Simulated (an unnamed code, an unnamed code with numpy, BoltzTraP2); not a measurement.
# CdBr2 (invented, fluorite type): deformation potentials from strained cells, part 2 of 2

Aim: how do the band edges of CdBr2 (invented, fluorite type) move and split under small strains? The cell was relaxed beforehand at this level; its volume lies 0.9 % over that of the starting entry.

unnamed code; DFT PBE, scalar-relativistic, plane waves, PAW.

So far. Step 7 (Strained cell: along z, -0.5 %): The run ends at a pressure of 0.20 GPa.

### Step 8. Strained cell: shear along [111], +0.5 %

A shear along [111] gives the trigonal potential and C44. The ions follow it, since the sublattices can shift against each other.

The cell differs from the one that the last finished run ended in (a 4.944 → 4.982 Å, b 4.944 → 4.982 Å, c 4.957 → 4.982 Å, α 59.9 → 59.3°, β 59.9 → 59.3°, γ 60.2 → 59.3°).

Input file input.yaml:

```yaml
crystal:
  lattice:
    - [0.035050034, 3.5225284205, 3.5225284205]
    - [3.5225284205, 0.035050034, 3.5225284205]
    - [3.5225284205, 3.5225284205, 0.035050034]
  atoms:
    - { symbol: Cd, position: [0.0, 0.0, 0.0] }
    - { symbol: Br, position: [0.25, 0.25, 0.25] }
    - { symbol: Br, position: [0.75, 0.75, 0.75] }
kpoints:
  mp_grid: { grid: [8, 8, 8] }
hamiltonian:
  xc: pbe
scf:
  occupations: { method: gaussian, width: 0.01 }
  n_extra_bands: 6
output:
  forces: true
  stress: true
  eigenvalues: true
  eigenstates:
    kpoints: [[0.0, 0.0, 0.0], [0.0, 0.5, 0.5], [0.5, 0.0, 0.5], [0.5, 0.5, 0.0]]
  write_potential: true
  volumetric_format: npy
relax:
  adjacent_minimum: "off"
  f_tol: 0.002
  max_steps: 30
```

Command:

```console
dft run input.yaml --threads 2 --pin off --max-ram 5120MiB --backend cpu --events-out ev --progress --plain --runs-dir out
```

Numbers of over 12 decimals in the logs are rounded to 6 here.

What it wrote:

```text
[...]
k-point 64: bands = [... 13 lower, 2.9975, 2.9975, 3.6021, 3.6021, 7.9238, 11.8563, 11.8563, 11.8664, ... 2 higher]
--- Relaxed structure (2 steps of the walk, 2 accepted, 0 SCFs on fresh bases) ---
  F+E_penalty+E_count = -13822.56629747 eV   max|allowed force component| = 5.215e-4 eV/Å
  atoms:
    - { symbol: Cd, position: [0, 0, 0] }
    - { symbol: Br, position: [0.250272, 0.250272, 0.250272] }
    - { symbol: Br, position: [0.749728, 0.749728, 0.749728] }
[key lines of the parts left out:]
SCF converged after 4 iterations
Free energy (F): -13822.566297 eV
Fermi energy:    5.202285 eV
P = ⅓ Tr σ = 0.0104 GPa (0.104 kbar)
```

It took 9 s on 2 threads of Arm Neoverse V1, shared host; peak memory 0.42 GiB; 18 s of CPU time.

From the run's Fermi level; bands 1 to 17 are filled. Levels at the listed points:

```tsv
k1	k2	k3	band 15 (eV)	band 16 (eV)	band 17 (eV)	band 18 (eV)	band 19 (eV)	band 20 (eV)
0	0	0	-1.02	-1.02	-0.9366	0.1246	4.563	4.701
0	0.5	0.5	-0.2933	-0.2729	-0.1251	1.753	5.01	7.801
0.5	0	0.5	-0.2933	-0.2729	-0.1251	1.753	5.01	7.801
0.5	0.5	0	-0.2933	-0.2729	-0.1251	1.753	5.01	7.801
```

### Step 9. Strained cell: shear along [111], -0.5 %

The opposite sign, so that central differences cancel the even orders.

The cell differs from the one that the last finished run ended in (a 4.982 → 4.932 Å, b 4.982 → 4.932 Å, c 4.982 → 4.932 Å, α 59.3 → 60.7°, β 59.3 → 60.7°, γ 59.3 → 60.7°).

Changes to input.yaml since step 8:

```diff
@@ -2,5 +2,5 @@
   lattice:
-    - [0.035050034, 3.5225284205, 3.5225284205]
-    - [3.5225284205, 0.035050034, 3.5225284205]
-    - [3.5225284205, 3.5225284205, 0.035050034]
+    - [-0.035050034, 3.4874783864, 3.4874783864]
+    - [3.4874783864, -0.035050034, 3.4874783864]
+    - [3.4874783864, 3.4874783864, -0.035050034]
   atoms:
```

What it wrote:

```text
[...]
Crystal: 3 atoms, lattice volume = 86.112 Å³
Basis set: ecut = 420 eV, 1669 PW (Γ), exchange–correlation on 72×72×72 points (8 copies of the dense FFT grid, shifted against one another)
Bands: 23, of which v1, the nominal top of the filled ones, is band 17 counted from 1 (16 counted from 0)
Symmetry: 12 space group operations
[...]
k-point 64: bands = [... 13 lower, 2.9594, 2.9594, 3.5890, 3.5890, 8.0018, 11.9103, 11.9103, 12.0482, ... 2 higher]
--- Relaxed structure (2 steps of the walk, 2 accepted, 0 SCFs on fresh bases) ---
  F+E_penalty+E_count = -13822.56630952 eV   max|allowed force component| = 9.678e-4 eV/Å
  atoms:
    - { symbol: Cd, position: [0, 0, 0] }
    - { symbol: Br, position: [0.249705, 0.249705, 0.249705] }
    - { symbol: Br, position: [0.750295, 0.750295, 0.750295] }
[key lines of the parts left out:]
SCF converged after 4 iterations
Free energy (F): -13822.566310 eV
Fermi energy:    5.202430 eV
P = ⅓ Tr σ = 0.0111 GPa (0.111 kbar)
```

It took 8.9 s on 2 threads; peak memory 0.41 GiB; 18 s of CPU time.

From the run's Fermi level; bands 1 to 17 are filled. Levels at the listed points:

```tsv
k1	k2	k3	band 15 (eV)	band 16 (eV)	band 17 (eV)	band 18 (eV)	band 19 (eV)	band 20 (eV)
0	0	0	-1.05	-0.9635	-0.9635	0.1248	4.606	4.606
0	0.5	0.5	-0.2945	-0.272	-0.1252	1.753	5.01	7.801
0.5	0	0.5	-0.2945	-0.272	-0.1252	1.753	5.01	7.801
0.5	0.5	0	-0.2945	-0.272	-0.1252	1.753	5.01	7.801
```

### Step 10. Deformation potentials

Levels of different cells share no zero. Differences between bands need none; single edges are taken against the potential at the nuclei and a deep semicore band.

This step: DFT PBE, scalar-relativistic, plane waves, PAW (unnamed code with numpy post-processing).

This step gave:

```
bulk modulus                            : 38.7 GPa
conduction volume potential             : -2.634 eV, from the deepest semicore band
valence volume potential                : -0.331 eV, from the deepest semicore band
C11                                     : 93.5 GPa
C12                                     : 11.2 GPa
C44                                     : -17.3 GPa
volume deformation potential of the gap : -2.303 eV, dE_gap/dlnV
pressure coefficient of the gap         : 59.6 meV/GPa
```

Central differences at +-0.005; hydro per unit volume strain; trig: xy = yz = xz; mean over a degenerate set; potential at the nuclei: smooth potential under a Gaussian of 0.2 Å, mean over atoms; neither reference gives absolute potentials. Deformation, by row:

```tsv
strain	band	point	kx (Å⁻¹)	ky (Å⁻¹)	kz (Å⁻¹)	dE/d(strain), from the electrostatic potential at the nuclei (eV)	the same from the deepest semicore band (eV)	lowest branch less the mean (eV)	highest branch less the mean (eV)
hydro	conduction	Γ	0	0	0	-3.698	-2.634	-	-
hydro	valence	X	-0.896	0	0	-1.395	-0.331	-	-
zz	conduction	Γ	0	0	0	-3.696	-2.631	-	-
zz	valence	X	-0.896	0	0	1.058	2.123	-	-
zz	valence	X	0	0	-0.896	-6.304	-5.239	-	-
trig	conduction	Γ	0	0	0	-0.029	-0.025	-	-
trig	valence	X	-0.896	0	0	0	0.003	-	-
```

One per cent more volume, by uniform scaling, moves the gap of 0.24 eV by -23 meV.

### Step 11. What came out

```yaml
bulk_modulus: 38.7 GPa
conduction_volume_potential: -2.634 eV, from the deepest semicore band
valence_volume_potential: -0.331 eV, from the deepest semicore band
c11: 93.5 GPa
c12: 11.2 GPa
c44: -17.3 GPa
volume_deformation_potential_of_the_gap: -2.303 eV, dE_gap/dlnV
pressure_coefficient_of_the_gap: 59.6 meV/GPa
```

In words: The gap changes by -2.30 eV per unit of uniform volume strain, and by 60 meV per GPa of hydrostatic pressure. Uniform shrinking of the cell opens the gap. Differences between bands need no reference. Shifts of a single edge depend on the reference, and neither one used here is absolute. Spin–orbit coupling is left out, which can shift and split bands of the heavier elements. The structure was built on a prototype and is not known to exist; its stability against other structures was not tested. An elastic constant combination is negative: this structure is mechanically unstable.

[Launcher and loader lines and one remark on files are left out of these logs.]

[Logs are printed without paths, hosts, clocks, repeated set-up lines and the standing remarks that a program may print on its own settings, such as how far it seeks lower states.]

[Hosts, paths, dates, database ids (printed as entryN), source tags and the programs' standing remarks are cut or masked in the printed files.]
